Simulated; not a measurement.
**Ti(0001) / 1 layer Ag(111) / Ti(0001): conductance against the span of the transmission's k-mesh**

Wanted: the least effort in the span of the transmission's k-mesh that serves for the transmission of Ti(0001) / 1 layer Ag(111) / Ti(0001).

Main program and level: unnamed code; plane-wave DFT, PBE, PAW files; ballistic transport by layer matching (Landauer), zero bias.

## 1. The starting structure

The cell holds 9 atoms: 8 Ti and 1 Ag. Its edges and angles: a = 2.950 Å, b = 2.950 Å, c = 21.076 Å, α = 94.0°, β = 86.0°, γ = 120.0°. It derives from Ti and Ag. Regions: lead, 8 atoms (8 Ti); films, 1 atom (1 Ag). The structure is stacked along c, and the current runs across the ab planes.

As a file:

```cif
data_structure
_symmetry_space_group_name_H-M 'P 1'
_symmetry_Int_Tables_number 1
_cell_length_a 2.9500
_cell_length_b 2.9500
_cell_length_c 21.0761
_cell_angle_alpha 94.013
_cell_angle_beta 85.987
_cell_angle_gamma 120.000
_cell_volume 158.32
loop_
_atom_site_label
_atom_site_type_symbol
_atom_site_fract_x
_atom_site_fract_y
_atom_site_fract_z
_atom_site_occupancy
Ti1 Ti 0.31474 0.68526 0.05577 1
Ti2 Ti 0.61090 0.38910 0.16730 1
Ti3 Ti 0.24039 0.75961 0.27883 1
Ti4 Ti 0.53654 0.46346 0.39037 1
Ag5 Ag 0.83333 0.16667 0.50000 1
Ti6 Ti 0.46346 0.53654 0.60963 1
Ti7 Ti 0.75961 0.24039 0.72117 1
Ti8 Ti 0.38910 0.61090 0.83270 1
Ti9 Ti 0.68526 0.31474 0.94423 1
```

## 2. Rung 1

This rung of a ladder sets the span of the transmission's k-mesh to 10 Å, coarser than advised. Energies from -0.27 to 0.27 eV in steps of 0.036 eV cover the slope of the Fermi function at 300 K, so the program can form a conductance.

Contents of input.yaml:

```yaml
crystal:
  lattice:
    - [2.95, 0.0, 0.0]
    - [-1.475, 2.5547749412, 0.0]
    - [1.475, -0.8515916471, 21.0072066128]
  atoms:
    - { symbol: Ti, position: [0.3147444744, 0.6852555256, 0.0557665768] }
    - { symbol: Ti, position: [0.6109000899, 0.3890999101, 0.1672997303] }
    - { symbol: Ti, position: [0.2403890387, 0.7596109613, 0.2788328838] }
    - { symbol: Ti, position: [0.5365446542, 0.4634553458, 0.3903660373] }
    - { symbol: Ag, position: [0.8333333333, 0.1666666667, 0.5] }
    - { symbol: Ti, position: [0.4634553458, 0.5365446542, 0.6096339627] }
    - { symbol: Ti, position: [0.7596109613, 0.2403890387, 0.7211671162] }
    - { symbol: Ti, position: [0.3890999101, 0.6109000899, 0.8327002697] }
    - { symbol: Ti, position: [0.6852555256, 0.3147444744, 0.9442334232] }
kpoints:
  mp_grid: { grid: [12, 12, 2] }
hamiltonian:
  xc: pbe
scf:
  occupations: { method: fermi_dirac, width: 0.1 }
output:
  transmission: { leads: [[0, 2]], kmesh: [4, 4], e_range: [-0.27, 0.27], de: 0.036 }
```

Run with:

```bash
> dft run input.yaml --threads 4 --pin off --max-ram 8192MiB --backend cpu --events-out ev --progress --plain --runs-dir out
```

Numbers of over 12 decimals in the logs are rounded to 6 here.

Output:

```text
Warning: crystal.symmetry: narrowed to the stabiliser of the k-point mesh — unitary ops 6 → 2; excluded 4 operations that carry a point of the 12×12×2 mesh (shift [0, 0, 0]) off the mesh (the run samples exactly the mesh kpoints.mp_grid names, as under crystal.symmetry.detect: false, and its converged state has the mesh's symmetry, not the crystal's; ε∞, the Born charges and the force constants of a linear response (`dielectric:` by the response, `phonons.method: dfpt`) are averaged over those of the crystal's operations that the state keeps within a tolerance, where `mesh_tensors`, `unaveraged_element` or `gamma_mean_max_change_ev_ang2` stands beside them; [rest of the remark cut]
Engine: dft, aarch64-unknown-linux-gnu
Pseudopotentials: kind: paw
Pseudopotential: Ti, paw, valence charge 12, recommended cutoff 420 eV (normal), Ti.paw
Pseudopotential: Ag, paw, valence charge 19, recommended cutoff 420 eV (normal), Ag.paw
Functional definition: PBE
  parameter kappa = 0.804
  parameter beta = 0.066725
  exchange = pbe_x(kappa = kappa, mu = beta*pi^2/3)
  correlation = pbe_c(beta = beta)
Crystal: 9 atoms, lattice volume = 158.323 Å³
Basis set: ecut = 420 eV, 3041 PW (Γ)
Bands: 69, of which v1, the nominal top of the filled ones, is band 58 counted from 1 (57 counted from 0)
Symmetry: 2 space group operations
k-points: 86 of 288 (time reversal used)
Non-local potential: Ti, projectors of the file, l = 0: 3, l = 1: 2, l = 2: 3, l = 3: 1
Non-local potential: Ag, projectors of the file, l = 0: 3, l = 1: 2, l = 2: 2, l = 3: 1
PAW form: soft (Blöchl's): semilocal exchange-correlation on the pseudo side does not see the compensation charge
PAW one-centre angular grid: Ti, 590 points (default); XC on 64 Gauss nodes
PAW one-centre angular grid: Ag, 590 points (default); XC on 64 Gauss nodes
Initial density: superposition of atomic densities (neutral atoms: chi_scale 0, normalization atom), corrected by the library's trained network
Initial wavefunctions: pseudopotential atomic-orbital guess
Functional: x = pbe(κ = 0.804, μ = 0.219515), c = pbe(β = 0.066725)
SCF iter   1: F=—  HF=-27587.902405 eV  |F-HF|=—  |Δ(HF+E_count)|=         —  Δρ=1.92e-2  dr2=2.18e1  ethr=1.77e-3  ⟨swp⟩=7.6  Hψ=20640  notcnv=0
preconditioner: auto → Kerker (q_TF=auto, 2.587 Å⁻¹)  [metal: Δε(μ)=0.006 eV  Ē_g=3.133 eV  σ=0.100 eV  W_gap=0.01  n_scr=52 (ndim 8)  ℏωp=19.4 eV  f_vac=0.000  D(μ)=12.42/eV (n_scr^D=138)]
SCF iter   2: F=—  HF=-27587.799429 eV  |F-HF|=—  |Δ(HF+E_count)|=   1.03e-1  Δρ=8.28e-3  dr2=4.79e0  ethr=1.77e-3  ⟨swp⟩=1.0  Hψ=6883  notcnv=0
SCF iter   3: F=—  HF=-27587.766822 eV  |F-HF|=—  |Δ(HF+E_count)|=   3.26e-2  Δρ=1.23e-3  dr2=5.60e-2  ethr=1.77e-3  ⟨swp⟩=1.0  Hψ=6025  notcnv=0
SCF iter   4: F=—  HF=-27587.765833 eV  |F-HF|=—  |Δ(HF+E_count)|=   9.89e-4  Δρ=5.10e-4  dr2=1.46e-3  ethr=4.87e-5  ⟨swp⟩=1.4  Hψ=6287  notcnv=0
SCF iter   5: F=—  HF=-27587.765669 eV  |F-HF|=—  |Δ(HF+E_count)|=   1.64e-4  Δρ=1.37e-4  dr2=1.94e-4  ethr=1.27e-6  ⟨swp⟩=2.2  Hψ=8545  notcnv=0
SCF iter   6: F=—  HF=-27587.765641 eV  |F-HF|=—  |Δ(HF+E_count)|=   2.78e-5  Δρ=4.81e-5  dr2=3.08e-5  ethr=1.69e-7  ⟨swp⟩=2.0  Hψ=7874  notcnv=0
SCF iter   7: F=—  HF=-27587.765649 eV  |F-HF|=—  |Δ(HF+E_count)|=   7.07e-6  Δρ=2.21e-5  dr2=1.33e-6  ethr=2.67e-8  ⟨swp⟩=2.1  Hψ=7864  notcnv=0
SCF iter   8: F=-27587.765648 eV  HF=-27587.765648 eV  |F-HF|=6.65e-8  |Δ(HF+E_count)|=   1.42e-7  Δρ=6.27e-6  dr2=9.26e-8  ethr=8.70e-11  ⟨swp⟩=6.7  Hψ=15596  notcnv=0
SCF 1 converged in 8 iterations: F = -27587.765648 eV  dr2 = 9.26e-8
  greatest PAW one-centre occupation: 1.001 electrons in one spin orbital (limit 2), on the Ag atom at site 4 (counted from 0), in its partial waves of l = 0
transmission: 22 of 189 steps passed
transmission: 41 of 189 steps passed
[...]
transmission: 189 of 189 steps passed
Second SCF, for the conductance: iteration 1, dr2 3.145e-1 eV
Second SCF, for the conductance: iteration 2, dr2 6.719e-2 eV
Second SCF, for the conductance: iteration 3, dr2 2.765e-4 eV
Second SCF, for the conductance: iteration 4, dr2 3.506e-5 eV
Second SCF, for the conductance: iteration 5, dr2 7.848e-6 eV
Second SCF, for the conductance: iteration 6, dr2 5.242e-7 eV
Second SCF, for the conductance: iteration 7, dr2 3.275e-8 eV
transmission: 22 of 189 steps passed
transmission: 41 of 189 steps passed
[...]
transmission: 189 of 189 steps passed
SCF converged after 8 iterations
Free energy (F): -27587.765648 eV
Harris-Foulkes:  -27587.765648 eV  (|F-HF|=6.65e-8)
Internal energy: -27587.394765 eV  (E = F + TS)
E sigma→0 (E₀):  -27587.580207 eV
Entropy (-TS):   -0.370883 eV (-41.209 meV/atom)
Fermi energy:    13.589313 eV
--- Per-component energies (eV) ---
  E_band       = -1553.726079
  E_kinetic    = 2702.164621
  E_local      = -10776.798279  (includes V_loc(G=0)·N_el)
  E_nonlocal   = 142.752214
  E_hartree    = 4681.283678
  E_xc         = -963.991994
  E_vxc        = -1209.582580  (∫ρ·V_xc dr)
  E_paw        = -12280.335143  (= ΣΔE_a)
  E_vpaw       = -1774.817472  (= ΣTr[D̂ρ^β])
  E_aug_tail   = 0.001296  (compensation charges beyond the density's cutoff)
  E_ewald      = -11092.471157
  E_smearing   = -0.370883  (= −TS)
  E_closure    = -0.000000  (closes the sum)
  Σ components = -27587.765648   (vs F -27587.765648, Δ=0.00e0)
--- Band table (eV; the first three rows and the last of 86) ---
  k-point 0: bands = [... 54 lower, 14.0380, 14.1513, 14.2638, 14.2638, 14.2667, 14.2667, 14.2831, 14.3432, ... 7 higher]
  k-point 1: bands = [... 54 lower, 14.0393, 14.2402, 14.2587, 14.2587, 14.2687, 14.2687, 14.2921, 14.3593, ... 7 higher]
  k-point 2: bands = [... 54 lower, 13.8097, 14.0407, 14.0697, 14.0970, 14.1635, 14.2132, 14.3678, 14.3708, ... 7 higher]
  k-point 85: bands = [... 54 lower, 12.7634, 12.8459, 13.2332, 13.6726, 14.1657, 14.1953, 14.3808, 14.5406, ... 7 higher]
--- Transmission ---
  basis      : 61 plane waves across, 27 finite elements along
  points     : 7, standing for a mesh of 4 x 4
  filling    : by a second SCF (7 iterations) under fermi_dirac of width 0.025852 eV on a mesh of 12 x 12 x 7, whose Fermi level is 13.603908 eV
  energies   : 16 from -0.270000 to 0.270000 eV about the Fermi level, 0.036000 eV apart; the leads are filled to 0.000000 eV, and channels, transmission and decay are at 0.018000 eV
  crystal 0  : Ti2, at the sites [0, 2], period 4.6860 Å, over 18.74 Å; its Hamiltonian steps by up to 54.5 meV: too much for a lead, lay more layers or, if its atoms are ordered, name the step of that order
    offset         : up to 0.0000 Å between an atom of the period and one for which it stands
    filled         : 75.7 meV over the level at which it is neutral
    channels       : 8.750000e-1 a spin
    conductance    : 8.8139e14 S/m² at 300 K; may be off by some 0.0 % by where its bands' edges are placed, 189.9 % from the k-mesh, 10.4 % from the distance to neutral
    slowest decay  : 0.1278 /Å at (0.2500, 0.0000)
  junction   : crystal 0 to crystal 0, 0.70 to 17.02 Å
    transmission   : 4.457352e-2 a spin
    conductance    : 4.0110e13 S/m² at 300 K (6.2616e13 on every other point, 3.9711e13 on every other energy)
    error estimate : 1.0 % from the energy spacing and 0.1 % from band edges of the leads and from resonances (wavevectors taken as independent; lower de), 262.5 % from the k-mesh, 56.7 % from the steps of its leads' Hamiltonians or their offsets (lay more layers), 35.2 % from the distance to neutral
    resistance     : 2.3798e-2 Ω µm² beyond half of each lead's own
```

Wall time 1.9 min (4 threads of Arm Neoverse V2, shared host); peak memory 2.1 GiB; 7.2 min of CPU time.

The run finished; it serves as a test, and its numbers are not taken as the result.

## 3. Rung 2

This rung of a ladder sets the span of the transmission's k-mesh to 20 Å, coarser than advised.

Changes to input.yaml since step 2:

```diff
@@ -22,2 +22,2 @@
 output:
-  transmission: { leads: [[0, 2]], kmesh: [4, 4], e_range: [-0.27, 0.27], de: 0.036 }
+  transmission: { leads: [[0, 2]], kmesh: [8, 8], e_range: [-0.27, 0.27], de: 0.036 }
```

Output:

```text
[...]
Crystal: 9 atoms, lattice volume = 158.323 Å³
Basis set: ecut = 420 eV, 3041 PW (Γ)
Bands: 69, of which v1, the nominal top of the filled ones, is band 58 counted from 1 (57 counted from 0)
Symmetry: 2 space group operations
k-points: 86 of 288 (time reversal used)
[...]
SCF iter   1: F=—  HF=-27587.902405 eV  |F-HF|=—  |Δ(HF+E_count)|=         —  Δρ=1.92e-2  dr2=2.18e1  ethr=1.77e-3  ⟨swp⟩=7.6  Hψ=20640  notcnv=0
[...]
SCF iter   8: F=-27587.765648 eV  HF=-27587.765648 eV  |F-HF|=6.65e-8  |Δ(HF+E_count)|=   1.42e-7  Δρ=6.27e-6  dr2=9.26e-8  ethr=8.70e-11  ⟨swp⟩=6.7  Hψ=15596  notcnv=0
SCF 1 converged in 8 iterations: F = -27587.765648 eV  dr2 = 9.26e-8
[...]
transmission: 60 of 567 steps passed
transmission: 114 of 567 steps passed
[...]
transmission: 567 of 567 steps passed
SCF converged after 8 iterations
Free energy (F): -27587.765648 eV
[...]
Internal energy: -27587.394765 eV  (E = F + TS)
E sigma→0 (E₀):  -27587.580207 eV
Entropy (-TS):   -0.370883 eV (-41.209 meV/atom)
Fermi energy:    13.589313 eV
[...]
--- Band table (eV; the first three rows and the last of 86) ---
  k-point 0: bands = [... 54 lower, 14.0380, 14.1513, 14.2638, 14.2638, 14.2667, 14.2667, 14.2831, 14.3432, ... 7 higher]
  k-point 1: bands = [... 54 lower, 14.0393, 14.2402, 14.2587, 14.2587, 14.2687, 14.2687, 14.2921, 14.3593, ... 7 higher]
  k-point 2: bands = [... 54 lower, 13.8097, 14.0407, 14.0697, 14.0970, 14.1635, 14.2132, 14.3678, 14.3708, ... 7 higher]
  k-point 85: bands = [... 54 lower, 12.7634, 12.8459, 13.2332, 13.6726, 14.1657, 14.1953, 14.3808, 14.5406, ... 7 higher]
--- Transmission ---
  basis      : 61 plane waves across, 27 finite elements along
  points     : 21, standing for a mesh of 8 x 8
  filling    : by the input's occupations and mesh, since the crystals that have channels conduct as metals do. If one of these is a semiconductor, that mesh has misplaced its level
[...]
filled         : 37.9 meV under the level at which it is neutral
    channels       : 5.937500e-1 a spin
[...]
slowest decay  : 0.0939 /Å at (0.1250, 0.1250)
  junction   : crystal 0 to crystal 0, 0.70 to 17.02 Å
    transmission   : 1.557989e-1 a spin
[...]
resistance     : 4.9814e-3 Ω µm² beyond half of each lead's own
```

The job ended after 34 s (4 threads; peak memory 0.93 GiB).

The run finished; it serves as a test, and its numbers are not taken as the result.

## 4. Rung 3

This rung of a ladder sets the span of the transmission's k-mesh to 35 Å.

Changes to input.yaml since step 3:

```diff
@@ -22,2 +22,6 @@
 output:
-  transmission: { leads: [[0, 2]], kmesh: [8, 8], e_range: [-0.27, 0.27], de: 0.036 }
+  transmission:
+    leads: [[0, 2]]
+    kmesh: [14, 14]
+    e_range: [-0.27, 0.27]
+    de: 0.036
```

Output:

```text
[...]
Crystal: 9 atoms, lattice volume = 158.323 Å³
Basis set: ecut = 420 eV, 3041 PW (Γ)
Bands: 69, of which v1, the nominal top of the filled ones, is band 58 counted from 1 (57 counted from 0)
Symmetry: 2 space group operations
k-points: 86 of 288 (time reversal used)
[...]
SCF iter   1: F=—  HF=-27587.902405 eV  |F-HF|=—  |Δ(HF+E_count)|=         —  Δρ=1.92e-2  dr2=2.18e1  ethr=1.77e-3  ⟨swp⟩=7.6  Hψ=20640  notcnv=0
[...]
SCF iter   8: F=-27587.765648 eV  HF=-27587.765648 eV  |F-HF|=6.65e-8  |Δ(HF+E_count)|=   1.42e-7  Δρ=6.27e-6  dr2=9.26e-8  ethr=8.70e-11  ⟨swp⟩=6.7  Hψ=15596  notcnv=0
SCF 1 converged in 8 iterations: F = -27587.765648 eV  dr2 = 9.26e-8
[...]
transmission: 157 of 1539 steps passed
transmission: 311 of 1539 steps passed
[...]
transmission: 1539 of 1539 steps passed
SCF converged after 8 iterations
Free energy (F): -27587.765648 eV
[...]
Internal energy: -27587.394765 eV  (E = F + TS)
E sigma→0 (E₀):  -27587.580207 eV
Entropy (-TS):   -0.370883 eV (-41.209 meV/atom)
Fermi energy:    13.589313 eV
[...]
--- Band table (eV; the first three rows and the last of 86) ---
  k-point 0: bands = [... 54 lower, 14.0380, 14.1513, 14.2638, 14.2638, 14.2667, 14.2667, 14.2831, 14.3432, ... 7 higher]
  k-point 1: bands = [... 54 lower, 14.0393, 14.2402, 14.2587, 14.2587, 14.2687, 14.2687, 14.2921, 14.3593, ... 7 higher]
  k-point 2: bands = [... 54 lower, 13.8097, 14.0407, 14.0697, 14.0970, 14.1635, 14.2132, 14.3678, 14.3708, ... 7 higher]
  k-point 85: bands = [... 54 lower, 12.7634, 12.8459, 13.2332, 13.6726, 14.1657, 14.1953, 14.3808, 14.5406, ... 7 higher]
--- Transmission ---
  basis      : 61 plane waves across, 27 finite elements along
  points     : 57, standing for a mesh of 14 x 14
[...]
filled         : 38.3 meV under the level at which it is neutral
    channels       : 6.224490e-1 a spin
[...]
slowest decay  : 0.0559 /Å at (-0.4286, 0.2143)
  junction   : crystal 0 to crystal 0, 0.70 to 17.02 Å
    transmission   : 1.459923e-1 a spin
[...]
resistance     : 5.2158e-3 Ω µm² beyond half of each lead's own
```

Wall time 48 s (4 threads); peak memory 0.93 GiB.

This step gave:

- free energy: -27587.7656 eV
- energy at zero smearing: -27587.5802 eV
- Fermi energy: 13.59 eV
- cell area: 7.537 Å²
- step of the lead's potential: 57.9 meV
- ballistic conductance of the lead: 6.58e14 S/m²
- estimated errors of the lead's conductance: 0, 31.8, 2.1 % (band edges, k-mesh, distance from neutral)
- lead conductance per cell: 0.6403 G₀
- conductance of the junction: 1.48e14 S/m²
- junction conductance per cell: 0.1444 G₀
- estimated errors of the junction's conductance: 2.3, 0, 44.9, 48.6, 3.6 % (energy step, band edges, k-mesh, leads' steps, distance from neutral)
- area resistance that the stack adds (contact term taken off, spin by spin): 5.216 fΩ m²

Per spin. Table of transmission, zone mean by energy, zero at the Fermi level:

| energy (eV) | transmission, zone mean |
| --- | --- |
| -0.270 | 0.177 |
| -0.234 | 0.157 |
| -0.198 | 0.128 |
| -0.162 | 0.155 |
| -0.126 | 0.152 |
| -0.090 | 0.171 |
| -0.054 | 0.147 |
| -0.018 | 0.144 |
| 0.018 | 0.146 |
| 0.054 | 0.145 |
| 0.090 | 0.118 |
| 0.126 | 0.117 |
| 0.162 | 0.121 |
| 0.198 | 0.123 |
| 0.234 | 0.179 |
| 0.270 | 0.164 |

The lead's potential steps by 58 meV from period to period, which the log calls too much for a lead. The program estimates the junction's conductance to 45 % from the k-mesh, 3.6 % from the leads' distance from neutral and 49 % from their steps; more lead layers would test the latter.

## 5. Rung 4

This rung of a ladder sets the span of the transmission's k-mesh to 60 Å.

Changes to input.yaml since step 4:

```diff
@@ -24,3 +24,3 @@
     leads: [[0, 2]]
-    kmesh: [14, 14]
+    kmesh: [24, 24]
     e_range: [-0.27, 0.27]
```

Output:

```text
[...]
Crystal: 9 atoms, lattice volume = 158.323 Å³
Basis set: ecut = 420 eV, 3041 PW (Γ)
Bands: 69, of which v1, the nominal top of the filled ones, is band 58 counted from 1 (57 counted from 0)
Symmetry: 2 space group operations
k-points: 86 of 288 (time reversal used)
[...]
--- Transmission ---
  basis      : 61 plane waves across, 27 finite elements along
  points     : 157, standing for a mesh of 24 x 24
[...]
filled         : 41.4 meV under the level at which it is neutral
    channels       : 6.666667e-1 a spin
[...]
slowest decay  : 0.0397 /Å at (0.3333, 0.1667)
  junction   : crystal 0 to crystal 0, 0.70 to 17.02 Å
    transmission   : 1.520141e-1 a spin
[...]
resistance     : 5.0783e-3 Ω µm² beyond half of each lead's own
[key lines of the parts left out:]
SCF converged after 8 iterations
Free energy (F): -27587.765648 eV
Fermi energy:    13.589313 eV
```

It took 1.7 min on 4 threads; peak memory 0.93 GiB; 6 min of CPU time.

This step gave:

```
ballistic conductance of the lead                                          : 6.68e14 S/m²
estimated errors of the lead's conductance                                 : 0, 11.6, 5.4 % (band edges, k-mesh, distance from neutral)
lead conductance per cell                                                  : 0.6498 G₀
conductance of the junction                                                : 1.52e14 S/m²
junction conductance per cell                                              : 0.1480 G₀
estimated errors of the junction's conductance                             : 0.5, 3, 16.2, 41.9, 1.9 % (energy step, band edges, k-mesh, leads' steps, distance from neutral)
area resistance that the stack adds (contact term taken off, spin by spin) : 5.078 fΩ m²
```

Per spin. Table of transmission, zone mean by energy, zero at the Fermi level:

| energy (eV) | transmission, zone mean |
| --- | --- |
| -0.270 | 0.150 |
| -0.234 | 0.152 |
| -0.198 | 0.178 |
| -0.162 | 0.173 |
| -0.126 | 0.171 |
| -0.090 | 0.156 |
| -0.054 | 0.147 |
| -0.018 | 0.149 |
| 0.018 | 0.152 |
| 0.054 | 0.148 |
| 0.090 | 0.137 |
| 0.126 | 0.135 |
| 0.162 | 0.135 |
| 0.198 | 0.131 |
| 0.234 | 0.139 |
| 0.270 | 0.175 |

The conductance of the junction is 1.5e14 S/m², 2.4 % over the 1.5e14 S/m² of the last finished run, within the error estimates, leads' steps apart, of 45 and 16 %.

(Part 1 of 2 ends here.)

[Logs are printed without paths, hosts, clocks, repeated set-up lines and the standing remarks that a program may print on its own settings, such as how far it seeks lower states.]

[Hosts, paths, dates, database ids (printed as entryN), source tags and the programs' standing remarks are cut or masked in the printed files.]
